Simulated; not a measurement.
# Thickness series of a Ti/MgO/Ti junction, part 4 of 6

Aim: the conductance of Ti/MgO/Ti junctions as the barrier thickens. Both electrodes are Ti hcp(0001); the barrier is MgO rock salt(111) (Mg and O faces). In the first transport cell, after relaxation, the nearest pair of electrode and barrier is Ti–Mg at 3.12 Å, at a slant, at the lower face and Ti–O at 1.83 Å, along the normal, at the upper one. All share a net of side 2.93 Å, which strains the lower electrode by +0.0 % and the barrier by -2.5 %, against typed lattice constants near PBE's. The first steps treat the bulk electrodes alone.

PBE DFT, plane waves, PAW files (the session's first sound run).

So far, transmission at the Fermi level (a spin, zone mean): step 4 (the open system: T(E)) 1.1e-4. Also channels of the lower lead: step 4 0.593.

**5. Conductance on a fine mesh, atomic planes in the barrier 4, gap between the electrodes 8.07 Å**

Level of this step: PBE DFT, plane waves, PAW files; ballistic transmission by layer matching between semi-infinite leads.

System of this step: Ti/MgO/Ti. The cell holds 26 atoms: 22 Ti, 2 Mg and 2 O. Its edges and angles: a = 2.930 Å, b = 2.930 Å, c = 68.669 Å, α = 90.0°, β = 90.0°, γ = 120.0°. Regions: left electrode, 11 atoms (11 Ti); barrier, 4 atoms (2 Mg and 2 O); right electrode, 11 atoms (11 Ti). Vacuum lies along c.

The conductance needs T(E) within ten thermal energies of the Fermi level, on steps under 1.5 kT, and a finer mesh (36×36), since the current can rest on few wavevectors.

File input.yaml:

```yaml
crystal:
  lattice:
    - [2.93, 0.0, 0.0]
    - [-1.465, 2.5374544331, 0.0]
    - [0.0, 0.0, 68.6686228181]
  atoms:
    - { symbol: Ti, position: [0.0, 0.0, 0.1019388436] }
    - { symbol: Ti, position: [0.33333333, 0.66666667, 0.135920136] }
    - { symbol: Ti, position: [0.0, 0.0, 0.1699014285] }
    - { symbol: Ti, position: [0.33333333, 0.66666667, 0.2038827209] }
    - { symbol: Ti, position: [0.0, 0.0, 0.2378640134] }
    - { symbol: Ti, position: [0.33333333, 0.66666667, 0.2718453058] }
    - { symbol: Ti, position: [0.0, 0.0, 0.3058265983] }
    - { symbol: Ti, position: [0.33333333, 0.66666667, 0.3398078908] }
    - { symbol: Ti, position: [0.0, 0.0, 0.3737891832] }
    - { symbol: Ti, position: [0.33333333, 0.66666667, 0.4077704757] }
    - { symbol: Ti, position: [0.0, 0.0, 0.4404958288] }
    - { symbol: Mg, position: [0.33333333, 0.66666667, 0.4786288787] }
    - { symbol: O, position: [0.66666667, 0.33333333, 0.4965731813] }
    - { symbol: Mg, position: [0.0, 0.0, 0.5152333617] }
    - { symbol: O, position: [0.33333333, 0.66666667, 0.5313745257] }
    - { symbol: Ti, position: [0.33333333, 0.66666667, 0.5580671791] }
    - { symbol: Ti, position: [0.66666667, 0.33333333, 0.5922295243] }
    - { symbol: Ti, position: [0.33333333, 0.66666667, 0.6262108168] }
    - { symbol: Ti, position: [0.66666667, 0.33333333, 0.6601921092] }
    - { symbol: Ti, position: [0.33333333, 0.66666667, 0.6941734017] }
    - { symbol: Ti, position: [0.66666667, 0.33333333, 0.7281546942] }
    - { symbol: Ti, position: [0.33333333, 0.66666667, 0.7621359866] }
    - { symbol: Ti, position: [0.66666667, 0.33333333, 0.7961172791] }
    - { symbol: Ti, position: [0.33333333, 0.66666667, 0.8300985715] }
    - { symbol: Ti, position: [0.66666667, 0.33333333, 0.864079864] }
    - { symbol: Ti, position: [0.33333333, 0.66666667, 0.8980611564] }
kpoints:
  mp_grid: { grid: [12, 12, 1] }
scf:
  occupations: { method: fermi_dirac, width: 0.1 }
  max_iter: 150
hamiltonian:
  xc: pbe
output:
  transmission:
    kmesh: [36, 36]
    e_range: [-0.26, 0.27]
    de: 0.0375
    leads: [[4, 6], [20, 22]]
```

Command:

```bash
$ dft run input.yaml --threads 4 --pin off --max-ram 12288MiB --backend cpu --events-out ev --progress --plain --runs-dir out
```

Numbers of over 12 decimals in the logs are rounded to 6 here.

What it wrote:

```text
[...]
Crystal: 26 atoms, lattice volume = 510.533 Å³
Basis set: ecut = 420 eV, 9877 PW (Γ)
Bands: 178, of which v1, the nominal top of the filled ones, is band 148 counted from 1 (147 counted from 0)
Symmetry: 6 space group operations
[...]
k-points: 19 of 144 (time reversal used)
[...]
SCF iter   1: F=—  HF=-59978.477185 eV  |F-HF|=—  |Δ(HF+E_count)|=         —  Δρ=1.67e-2  dr2=1.43e2  ethr=1.77e-3  ⟨swp⟩=10.5  Hψ=16024  notcnv=0
[...]
SCF iter  10: F=-59978.169970 eV  HF=-59978.169970 eV  |F-HF|=1.57e-8  |Δ(HF+E_count)|=   9.31e-8  Δρ=1.23e-6  dr2=2.39e-8  ethr=3.38e-11  ⟨swp⟩=3.2  Hψ=6562  notcnv=0
the search or the solves at the SCF's close seem to have found levels that the self-consistency loop had missed (the run counts 1). By its estimate they hold 1.91e-6 electrons. The energies and the density leave them out; if the run goes on with those levels, later outputs use occupations computed again with them
SCF 1 converged in 10 iterations: F = -59978.169970 eV  dr2 = 2.39e-8
[...]
transmission: 612 of 6096 steps passed
transmission: 1220 of 6096 steps passed
[...]
transmission: 6096 of 6096 steps passed
SCF converged after 10 iterations
Free energy (F): -59978.169970 eV
[...]
Internal energy: -59977.208728 eV  (E = F + TS)
E sigma→0 (E₀):  -59977.689349 eV
Entropy (-TS):   -0.961243 eV (-36.971 meV/atom)
Fermi energy:    10.114394 eV
[...]
--- Band table (eV; the first three rows and the last of 19) ---
  k-point 0: bands = [... 144 lower, 10.7722, 10.7758, 10.7758, 10.7783, 10.7804, 10.7804, 10.7830, 10.7830, ... 26 higher]
  k-point 1: bands = [... 144 lower, 10.5889, 10.5901, 10.5996, 10.6007, 10.6301, 10.6354, 10.6571, 10.6814, ... 26 higher]
  k-point 2: bands = [... 144 lower, 10.1905, 10.2168, 10.2515, 10.3206, 10.3309, 10.4066, 10.4866, 10.4936, ... 26 higher]
  k-point 18: bands = [... 144 lower, 9.4333, 9.6644, 9.7857, 9.8812, 9.9195, 9.9362, 9.9514, 9.9728, ... 26 higher]
--- Transmission ---
  basis      : 61 plane waves across, 48 finite elements along
  points     : 127, standing for a mesh of 36 x 36
  filling    : by the input's occupations and mesh, since the crystals that have channels conduct as metals do. If one of these is a semiconductor, that mesh has misplaced its level
[...]
filled         : 35.9 meV under the level at which it is neutral
    channels       : 6.666667e-1 a spin
    conductance    : 6.7983e14 S/m² at 300 K; may be off by some 0.2 % by where its bands' edges are placed, 5.0 % from the k-mesh, 4.2 % from the distance to neutral
    slowest decay  : 0.0262 /Å at (0.2222, 0.2222)
[...]
filled         : 35.3 meV under the level at which it is neutral
    channels       : 6.666667e-1 a spin
[...]
slowest decay  : 0.0244 /Å at (0.2222, 0.2222)
  junction   : crystal 0 to crystal 1, 19.14 to 48.14 Å
    transmission   : 1.834307e-3 a spin
    conductance    : 1.8729e12 S/m² at 300 K (1.7473e12 on every other point, 1.8774e12 on every other energy)
    error estimate : 0.2 % from the energy spacing and 15.5 % from band edges of the leads and from resonances (wavevectors taken as independent; lower de), 15.9 % from the k-mesh, 26.9 % from the steps of its leads' Hamiltonians or their offsets (lay more layers), 4.0 % from the distance to neutral
    resistance     : 5.3246e-1 Ω µm² beyond half of each lead's own
```

It took 3.9 min on 4 threads of Arm Neoverse V2, shared host; peak memory 2.6 GiB; 14 min of CPU time.

Numbers from this step:

- free energy: -59978.1700 eV
- Fermi energy: 10.11 eV
- transmission at the Fermi level (a spin, zone mean): 0.001834
- channels of the lower lead: 0.6667
- channels of the upper lead: 0.6667
- potential step in the lower lead: 13.8 meV
- ballistic conductance of the lower lead: 6.80e14 S/m²
- potential step in the upper lead: 14.2 meV
- ballistic conductance of the upper lead: 6.81e14 S/m²
- junction conductance: 1.87e12 S/m²
- error estimates by source, in the log's order: 0.2, 15.5, 15.9, 26.9, 4 %
- resistance-area product beyond the leads: 0.5325 Ω um²

One spin. The transmission, zone mean by energy, zero at the Fermi level:

```csv
energy (eV),"transmission, zone mean"
-0.260,0.00163
-0.223,0.00157
-0.185,0.00166
-0.147,0.00173
-0.110,0.00158
-0.072,0.00161
-0.035,0.00173
0.003,0.00183
0.040,0.00184
0.077,0.00185
0.115,0.00194
0.152,0.00224
0.190,0.00270
0.228,0.00321
0.265,0.00370
```

One spin. The open channels, zone mean, lower lead = upper lead by energy, zero at the Fermi level:

| energy (eV) | open channels, zone mean, lower lead = upper lead |
| --- | --- |
| -0.260 | 0.486 |
| -0.223 | 0.514 |
| -0.185 | 0.573 |
| -0.147 | 0.605 |
| -0.110 | 0.573 |
| -0.072 | 0.596 |
| -0.035 | 0.637 |
| 0.003 | 0.667 |
| 0.040 | 0.681 |
| 0.077 | 0.699 |
| 0.115 | 0.755 |
| 0.152 | 0.843 |
| 0.190 | 0.940 |
| 0.228 | 0.991 |
| 0.265 | 1.05 |

Transmission over k1 and k2. At 0.0025 eV from the Fermi level.

Ten even steps from '0' (0.00 × 1e-2) to '9' (2.00 × 1e-2), each cell a mean:
```
000000000000000000000000310000122000
000000000000000000000000531000013400
000000000000000000000000331000001231
000000000000000000000000011000000011
000000000000000000000000000000000000
000000000000001000000000000000011100
000000000007666666520000000000024431
000000000009002232036000000000001110
000000000019035555542550000000000000
000000000009035543345326200000000000
000000000008115532124540440000000000
000000000000641554223553090000000000
000000000000026235544553090000000000
000000000000001451244441091000000000
024442000000000006333333490000000000
001221100000000000222343220000000000
000000000000000000000000000000000000
000000000000000000000000000000000000
022100000012100000000000000000000000
003421000013500000000000000000000000
000042100012400000000000000000000000
000001000000100000000000000000000000
```
Columns: k1 (b1) from -0.5 to 0.472; rows upwards: k2 (b2) from -0.5 to 0.472.

G = 1.9e12 S/m² (1/G = 0.534 Ω µm²). The largest error estimate is 27 %, from the leads' potential steps. In the worse lead the potential repeats within 14 meV, which the program lets pass, though it still puts 27 % of error on the junction's conductance through them. By hand, Landauer's formula with T at one energy: G = (e²/h) ΣT / A = 3.874e-5 S × 0.00367 / 7.435 Å² = 1.9e12 S/m², with T summed over both spins. The printed value averages T over the Fermi window and is 0.98 times this.

**6. Conductance, 28 atoms**

System of this step: Ti/MgO/Ti. The cell holds 28 atoms: 22 Ti, 3 Mg and 3 O. Cell: a = 2.930 Å, b = 2.930 Å, c = 71.149 Å, α = 90.0°, β = 90.0°, γ = 120.0°. Regions: left electrode, 11 atoms (11 Ti); barrier, 6 atoms (3 Mg and 3 O); right electrode, 11 atoms (11 Ti). Vacuum lies along c.

Barrier layers are added or taken out in the middle, and the relaxed faces stay.

File input.yaml:

```yaml
crystal:
  lattice:
    - [2.93, 0.0, 0.0]
    - [-1.465, 2.5374544331, 0.0]
    - [0.0, 0.0, 71.1494119244]
  atoms:
    - { symbol: Ti, position: [0.0, 0.0, 0.0983845096] }
    - { symbol: Ti, position: [0.33333333, 0.66666667, 0.1311809655] }
    - { symbol: Ti, position: [0.0, 0.0, 0.1639774215] }
    - { symbol: Ti, position: [0.33333333, 0.66666667, 0.1967738775] }
    - { symbol: Ti, position: [0.0, 0.0, 0.2295703334] }
    - { symbol: Ti, position: [0.33333333, 0.66666667, 0.2623667894] }
    - { symbol: Ti, position: [0.0, 0.0, 0.2951632453] }
    - { symbol: Ti, position: [0.33333333, 0.66666667, 0.3279597013] }
    - { symbol: Ti, position: [0.0, 0.0, 0.3607561572] }
    - { symbol: Ti, position: [0.33333333, 0.66666667, 0.3935526132] }
    - { symbol: Ti, position: [0.0, 0.0, 0.425136921] }
    - { symbol: Mg, position: [0.33333333, 0.66666667, 0.4619403738] }
    - { symbol: O, position: [0.66666667, 0.33333333, 0.4792590067] }
    - { symbol: Mg, position: [0.0, 0.0, 0.4972685567] }
    - { symbol: O, position: [0.33333333, 0.66666667, 0.5140420729] }
    - { symbol: Mg, position: [0.66666667, 0.33333333, 0.5321358738] }
    - { symbol: O, position: [0.0, 0.0, 0.5477142387] }
    - { symbol: Ti, position: [0.0, 0.0, 0.5734761909] }
    - { symbol: Ti, position: [0.33333333, 0.66666667, 0.6064473868] }
    - { symbol: Ti, position: [0.0, 0.0, 0.6392438428] }
    - { symbol: Ti, position: [0.33333333, 0.66666667, 0.6720402987] }
    - { symbol: Ti, position: [0.0, 0.0, 0.7048367547] }
    - { symbol: Ti, position: [0.33333333, 0.66666667, 0.7376332106] }
    - { symbol: Ti, position: [0.0, 0.0, 0.7704296666] }
    - { symbol: Ti, position: [0.33333333, 0.66666667, 0.8032261225] }
    - { symbol: Ti, position: [0.0, 0.0, 0.8360225785] }
    - { symbol: Ti, position: [0.33333333, 0.66666667, 0.8688190345] }
    - { symbol: Ti, position: [0.0, 0.0, 0.9016154904] }
kpoints:
  mp_grid: { grid: [12, 12, 1] }
scf:
  occupations: { method: fermi_dirac, width: 0.1 }
  max_iter: 150
hamiltonian:
  xc: pbe
output:
  transmission:
    kmesh: [36, 36]
    e_range: [-0.26, 0.27]
    de: 0.0375
    leads: [[4, 6], [22, 24]]
```

What it wrote:

```text
[...]
Crystal: 28 atoms, lattice volume = 528.977 Å³
Basis set: ecut = 420 eV, 10209 PW (Γ)
Bands: 188, of which v1, the nominal top of the filled ones, is band 156 counted from 1 (155 counted from 0)
Symmetry: 6 space group operations
[...]
k-points: 19 of 144 (time reversal used)
[...]
SCF iter   1: F=—  HF=-62472.679223 eV  |F-HF|=—  |Δ(HF+E_count)|=         —  Δρ=1.92e-2  dr2=2.37e2  ethr=1.77e-3  ⟨swp⟩=10.5  Hψ=16098  notcnv=0  defer=1
[...]
SCF iter  10: F=-62472.264953 eV  HF=-62472.264953 eV  |F-HF|=3.93e-8  |Δ(HF+E_count)|=   5.74e-8  Δρ=2.63e-6  dr2=8.49e-8  ethr=3.21e-11  ⟨swp⟩=3.2  Hψ=7557  notcnv=0
SCF 1 converged in 10 iterations: F = -62472.264953 eV  dr2 = 8.49e-8
[...]
transmission: 661 of 6604 steps passed
transmission: 1321 of 6604 steps passed
[...]
transmission: 6604 of 6604 steps passed
SCF converged after 10 iterations
Free energy (F): -62472.264953 eV
[...]
Internal energy: -62471.304308 eV  (E = F + TS)
E sigma→0 (E₀):  -62471.784630 eV
Entropy (-TS):   -0.960644 eV (-34.309 meV/atom)
Fermi energy:    10.157209 eV
[...]
--- Band table (eV; the first three rows and the last of 19) ---
  k-point 0: bands = [... 152 lower, 10.8149, 10.8184, 10.8184, 10.8210, 10.8233, 10.8233, 10.8257, 10.8257, ... 28 higher]
  k-point 1: bands = [... 152 lower, 10.6317, 10.6329, 10.6423, 10.6436, 10.6725, 10.6783, 10.6995, 10.7244, ... 28 higher]
  k-point 2: bands = [... 152 lower, 10.2331, 10.2600, 10.2934, 10.3635, 10.3736, 10.4513, 10.5296, 10.5362, ... 28 higher]
  k-point 18: bands = [... 152 lower, 9.4761, 9.7100, 9.8223, 9.9246, 9.9563, 9.9789, 9.9943, 10.0155, ... 28 higher]
--- Transmission ---
  basis      : 61 plane waves across, 52 finite elements along
  points     : 127, standing for a mesh of 36 x 36
[...]
filled         : 34.5 meV under the level at which it is neutral
    channels       : 6.481481e-1 a spin
[...]
slowest decay  : 0.0080 /Å at (0.1389, 0.0833)
[...]
filled         : 34.8 meV under the level at which it is neutral
    channels       : 6.666667e-1 a spin
[...]
slowest decay  : 0.0229 /Å at (0.2222, 0.2222)
  junction   : crystal 0 to crystal 1, 18.20 to 49.68 Å
    transmission   : 1.521516e-4 a spin
[...]
resistance     : 6.4734e0 Ω µm² beyond half of each lead's own
```

Wall time 4.9 min (4 threads); peak memory 2.8 GiB.

Numbers from this step:

| Item | Value |
| --- | --- |
| free energy | -62472.2650 eV |
| Fermi energy | 10.16 eV |
| transmission at the Fermi level (a spin, zone mean) | 1.52e-4 |
| channels of the lower lead | 0.6481 |
| potential step in the lower lead | 53 meV |
| potential step in the upper lead | 13 meV |
| junction conductance | 1.54e11 S/m² |
| error estimates by source, in the log's order | 0.7, 62.4, 16.6, 60.7, 4.7 % |
| resistance-area product beyond the leads | 6.473 Ω um² |

One spin. Transmission, zone mean against energy, zero at the Fermi level:

| energy (eV) | transmission, zone mean |
| --- | --- |
| -0.260 | 9.7e-5 |
| -0.223 | 1.0e-4 |
| -0.185 | 1.1e-4 |
| -0.147 | 1.2e-4 |
| -0.110 | 1.2e-4 |
| -0.072 | 1.3e-4 |
| -0.035 | 1.4e-4 |
| 0.003 | 1.5e-4 |
| 0.040 | 1.6e-4 |
| 0.077 | 1.5e-4 |
| 0.115 | 1.6e-4 |
| 0.152 | 1.8e-4 |
| 0.190 | 1.9e-4 |
| 0.228 | 2.2e-4 |
| 0.265 | 2.3e-4 |

One spin. Table of open channels, zone mean by energy, zero at the Fermi level:

```
energy (eV)  lower lead  upper lead
     -0.260       0.486       0.486
     -0.223       0.514       0.514
     -0.185       0.573       0.573
     -0.147       0.605       0.605
     -0.110       0.573       0.573
     -0.072       0.596       0.596
     -0.035       0.628       0.628
      0.003       0.648       0.667
      0.040       0.681       0.681
      0.077       0.699       0.699
      0.115       0.745       0.755
      0.152       0.843       0.843
      0.190       0.931       0.940
      0.228       0.981       0.991
      0.265        1.05        1.05
```

Transmission over k1 and k2. At 0.0025 eV from the Fermi level.

Ten even steps from '0' (0.00 × 1e-3) to '9' (1.77 × 1e-3), each cell a mean:
```
000000000000000000000000000000000000
000000000000000000000000000000000000
000000000000000000000000000000000000
000000000000000000000000000000000000
000000000000000000000000000000000000
000000000000000000000000000000000000
000000000006566665320000000000000000
000000000009003443136000000000000000
000000000019048999962550000000000000
000000000009059987789526100000000000
000000000006118984358960430000000000
000000000000542898657994090000000000
000000000000026358989995090000000000
000000000000000452367751090000000000
000000000000000005233333370000000000
000000000000000000122232210000000000
000000000000000000000000000000000000
000000000000000000000000000000000000
000000000000000000000000000000000000
000000000000000000000000000000000000
000000000000000000000000000000000000
000000000000000000000000000000000000
```
Columns: k1 (b1) from -0.5 to 0.472; rows upwards: k2 (b2) from -0.5 to 0.472.

G = 1.5e11 S/m² (1/G = 6.48 Ω µm²), 0.082 times the step before of this kind. Apart from band edges and resonances, the largest error estimate is 61 %, from the leads' potential steps. For edges and narrow resonances that could lie between the energies solved the program puts 62 %, while dropping every other energy moves G by 0.7 %. In the worse lead the potential repeats within 53 meV, which the program flags as too much for a lead, so G carries that doubt.

**7. Conductance, atomic planes in the barrier 8, gap between the electrodes 13.04 Å**

System of this step: Ti/MgO/Ti. The cell holds 30 atoms: 22 Ti, 4 Mg and 4 O. Its edges and angles: a = 2.930 Å, b = 2.930 Å, c = 73.630 Å, α = 90.0°, β = 90.0°, γ = 120.0°. Regions: left electrode, 11 atoms (11 Ti); barrier, 8 atoms (4 Mg and 4 O); right electrode, 11 atoms (11 Ti). Vacuum lies along c.

Barrier layers are added or taken out in the middle, and the relaxed faces stay.

File input.yaml:

```yaml
crystal:
  lattice:
    - [2.93, 0.0, 0.0]
    - [-1.465, 2.5374544331, 0.0]
    - [0.0, 0.0, 73.6302010308]
  atoms:
    - { symbol: Ti, position: [0.0, 0.0, 0.0950696847] }
    - { symbol: Ti, position: [0.33333333, 0.66666667, 0.1267611445] }
    - { symbol: Ti, position: [0.0, 0.0, 0.1584526043] }
    - { symbol: Ti, position: [0.33333333, 0.66666667, 0.1901440641] }
    - { symbol: Ti, position: [0.0, 0.0, 0.2218355239] }
    - { symbol: Ti, position: [0.33333333, 0.66666667, 0.2535269836] }
    - { symbol: Ti, position: [0.0, 0.0, 0.2852184434] }
    - { symbol: Ti, position: [0.33333333, 0.66666667, 0.3169099032] }
    - { symbol: Ti, position: [0.0, 0.0, 0.348601363] }
    - { symbol: Ti, position: [0.33333333, 0.66666667, 0.3802928228] }
    - { symbol: Ti, position: [0.0, 0.0, 0.4108129748] }
    - { symbol: Mg, position: [0.33333333, 0.66666667, 0.4463764254] }
    - { symbol: O, position: [0.66666667, 0.33333333, 0.4631115495] }
    - { symbol: Mg, position: [0.0, 0.0, 0.4805143118] }
    - { symbol: O, position: [0.33333333, 0.66666667, 0.4967226855] }
    - { symbol: Mg, position: [0.66666667, 0.33333333, 0.5142068601] }
    - { symbol: O, position: [0.0, 0.0, 0.5304152338] }
    - { symbol: Mg, position: [0.33333333, 0.66666667, 0.5478994084] }
    - { symbol: O, position: [0.66666667, 0.33333333, 0.5629528986] }
    - { symbol: Ti, position: [0.66666667, 0.33333333, 0.5878468649] }
    - { symbol: Ti, position: [0.0, 0.0, 0.6197071772] }
    - { symbol: Ti, position: [0.66666667, 0.33333333, 0.651398637] }
    - { symbol: Ti, position: [0.0, 0.0, 0.6830900968] }
    - { symbol: Ti, position: [0.66666667, 0.33333333, 0.7147815566] }
    - { symbol: Ti, position: [0.0, 0.0, 0.7464730164] }
    - { symbol: Ti, position: [0.66666667, 0.33333333, 0.7781644761] }
    - { symbol: Ti, position: [0.0, 0.0, 0.8098559359] }
    - { symbol: Ti, position: [0.66666667, 0.33333333, 0.8415473957] }
    - { symbol: Ti, position: [0.0, 0.0, 0.8732388555] }
    - { symbol: Ti, position: [0.66666667, 0.33333333, 0.9049303153] }
kpoints:
  mp_grid: { grid: [12, 12, 1] }
scf:
  occupations: { method: fermi_dirac, width: 0.1 }
  max_iter: 150
hamiltonian:
  xc: pbe
output:
  transmission:
    kmesh: [36, 36]
    e_range: [-0.26, 0.27]
    de: 0.0375
    leads: [[4, 6], [24, 26]]
```

What it wrote:

```text
[...]
Crystal: 30 atoms, lattice volume = 547.422 Å³
Basis set: ecut = 420 eV, 10567 PW (Γ)
Bands: 197, of which v1, the nominal top of the filled ones, is band 164 counted from 1 (163 counted from 0)
Symmetry: 6 space group operations
[...]
k-points: 19 of 144 (time reversal used)
[...]
channels       : 6.666667e-1 a spin
[...]
slowest decay  : 0.0262 /Å at (0.2222, 0.2222)
[...]
filled         : 35.3 meV under the level at which it is neutral
    channels       : 6.666667e-1 a spin
[...]
slowest decay  : 0.0244 /Å at (0.2222, 0.2222)
  junction   : crystal 0 to crystal 1, 19.14 to 53.10 Å
    transmission   : 1.866780e-5 a spin
[...]
resistance     : 5.3551e1 Ω µm² beyond half of each lead's own
[key lines of the parts left out:]
SCF converged after 11 iterations
Free energy (F): -64966.363420 eV
Fermi energy:    10.196881 eV
```

The job ended after 4.5 min (4 threads; peak memory 3 GiB).

G = 1.9e10 S/m² (1/G = 53.6 Ω µm²), 0.12 times the step before of this kind. Apart from band edges and resonances, the largest error estimate is 23 %, from the leads' potential steps. For edges and narrow resonances that could lie between the energies solved the program puts 225 %, while dropping every other energy moves G by 0.9 %. In the worse lead the potential repeats within 14 meV, which the program lets pass, though it still puts 23 % of error on the junction's conductance through them.

(Continued in part 5 of 6.)

[Logs are printed without paths, hosts, clocks, repeated set-up lines and the standing remarks that a program may print on its own settings, such as how far it seeks lower states.]

[Hosts, paths, dates, database ids (printed as entryN), source tags and the programs' standing remarks are cut or masked in the printed files.]
